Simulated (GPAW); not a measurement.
# Calculated records

STM contrast on 1T-CdBrI monolayer. The cell holds 3 atoms: 1 I, 1 Cd and 1 Br. Its edges and angles: a = 4.205 Å, b = 4.205 Å, c = 19.270 Å, α = 90.0°, β = 90.0°, γ = 120.0°. Vacuum lies along c. The calculation used GPAW, PAW setups; slab in vacuum (and 1 further level or step) in GPAW 26.7.0, with mode pw, cutoff 400 eV, PBE, k mesh (9, 9), fermi-dirac smearing, smearing width 0.05 eV, nbands 160, dipole on, probe 5.8 Å, height 4 Å, vac 8 Å, STM (-2, -1, 1.5) V in one of its runs. The work function, upper and lower face (Fermi level placed in the gap by the smearing) is 5.056 and 4.742 eV. The ionisation energy from the upper face (highest filled level on the mesh) is 6.62 eV. The electron affinity from the upper face (lowest empty Kohn-Sham level on the mesh) is 4.06 eV, the dipole along the normal is -0.0266 e Å and the corrugation at -2 V is 0.229 Å. The corrugation at 1.5 V is 0.141 Å. It took 3 runs, 13 min in all on 1 thread of AMD EPYC 7R32 (Zen 2), shared host (the runs of this entry). The corrugation at constant current is largest at -2 V, where the tip height varies by 0.23 Å over the cell. Negative sample bias images filled states, positive bias empty ones. The two faces differ by 0.31 eV, the step that the slab's dipole makes (e p/(ε0 A) gives 0.31 eV), so the dipole layer is needed. The levels nearest the Fermi level on the mesh lie 2.56 eV apart, so the slab is gapped there: the smearing puts the Fermi level inside the gap, and from either face the ionisation energy is the work function plus 1.6 eV. Both are Kohn-Sham levels on the mesh, and semilocal gaps are too small, so the affinity tends to come out too large and the ionisation energy too small. The images are of Tersoff-Hamann type: an s-wave tip, no tip-sample forces, heights closer than in a microscope. The relaxation of atoms and cell ran in a fully periodic cell without the dipole layer, so the atoms of this polar layer felt a small spurious field. The layer's cell and atoms come from the relaxation; spin-orbit coupling and temperature are left out.

[Hosts, paths, dates, database ids (printed as entryN), source tags and the programs' standing remarks are cut or masked in the printed files.]
